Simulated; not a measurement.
# What went wrong? H-capped ZnSe nanowire along [110] (30 atoms)

Program: an electronic-structure code. The cell: 8 Zn, 6 Se and 16 H.

input.yaml reads:

```yaml
crystal:
  lattice:
    - [16.45779, 0.0, 0.0]
    - [0.0, 15.53902, 0.0]
    - [0.0, 0.0, 8.01576]
  atoms:
    - { symbol: Zn, position: [0.49923, 0.36974, 0.24856] }
    - { symbol: Se, position: [0.58459, 0.37093, 0.99805] }
    - { symbol: Zn, position: [0.49936, 0.36928, 0.75443] }
    - { symbol: Se, position: [0.58667, 0.37021, 0.50086] }
    - { symbol: Zn, position: [0.32714, 0.50058, 0.99484] }
    - { symbol: Se, position: [0.41316, 0.49907, 0.24853] }
    - { symbol: Zn, position: [0.49861, 0.62973, 0.24679] }
    - { symbol: Se, position: [0.58601, 0.62858, 0.99759] }
[... 16 atom lines left out ...]
    - { symbol: H, position: [0.44333, 0.71163, 0.75087] }
    - { symbol: H, position: [0.63673, 0.70398, 0.49778] }
    - { symbol: H, position: [0.72694, 0.50175, 0.15912] }
    - { symbol: H, position: [0.72519, 0.50107, 0.84812] }
    - { symbol: H, position: [0.72483, 0.50089, 0.34269] }
    - { symbol: H, position: [0.72468, 0.5029, 0.65816] }
kpoints:
  mp_grid: { grid: [1, 1, 2] }
hamiltonian:
  xc: pbe
  pseudopotentials: { kind: paw, core: large }
scf:
  occupations: { method: fermi_dirac, width: 0.05 }
  eigensolver: { kind: { support_functions: { accuracy: medium, radius: 1.5 } } }
  mixing: { beta: 0.4 }
  max_iter: 50
output:
  forces: true
```

The run is started by

```bash
$ dft run input.yaml --threads 4 --pin off --max-ram 8192MiB --backend cpu --events-out ev --progress --plain --runs-dir out
```

What it wrote:

```text
Warning: scf.eigensolver.kind.support_functions: disabling space-group detection — the functions' gradient is summed over unrotated k-points, so no spatial operation reduces the k-mesh or symmetrises the density; time reversal is kept, so that k and −k are solved as one point where they differ and the mesh holds both, and exact exchange and, on two spinor components, a DFT+U term hold to it where the run has them: [...]
settings of this run that can trade accuracy for cost: scf.eigensolver.kind.support_functions [...]
Engine: dft, aarch64-unknown-linux-gnu
Pseudopotentials: kind: paw
Pseudopotential: Zn, paw, valence charge 12, recommended cutoff 420 eV (normal), Zn.paw
Pseudopotential: Se, paw, valence charge 6, recommended cutoff 420 eV (normal), Se.paw#standard-large-core
Pseudopotential: H, paw, valence charge 1, recommended cutoff 420 eV (normal), H.paw
[... 5 lines on functional and potentials left out ...]
Error: SCF: the radius of support functions is under 4.14 Å, the least for these sites at the functions' level (scf.eigensolver.kind.support_functions.accuracy). Use scf.eigensolver.kind: auto, or type scf.eigensolver.kind.support_functions.radius at least as long, [...]
```

It took 1.5 s on 4 threads of Arm Neoverse V2, shared host; peak memory 0.35 GiB.

What is at fault here, and what would mend it?

A radius far too short: support_functions.radius = 1.5.

The fix is to leave the radius at the level's default.

The run ended with an error.

[Logs are printed without paths, hosts, clocks, repeated set-up lines and the standing remarks that a program may print on its own settings, such as how far it seeks lower states.]

[Hosts, paths, dates, database ids (printed as entryN), source tags and the programs' standing remarks are cut or masked in the printed files.]
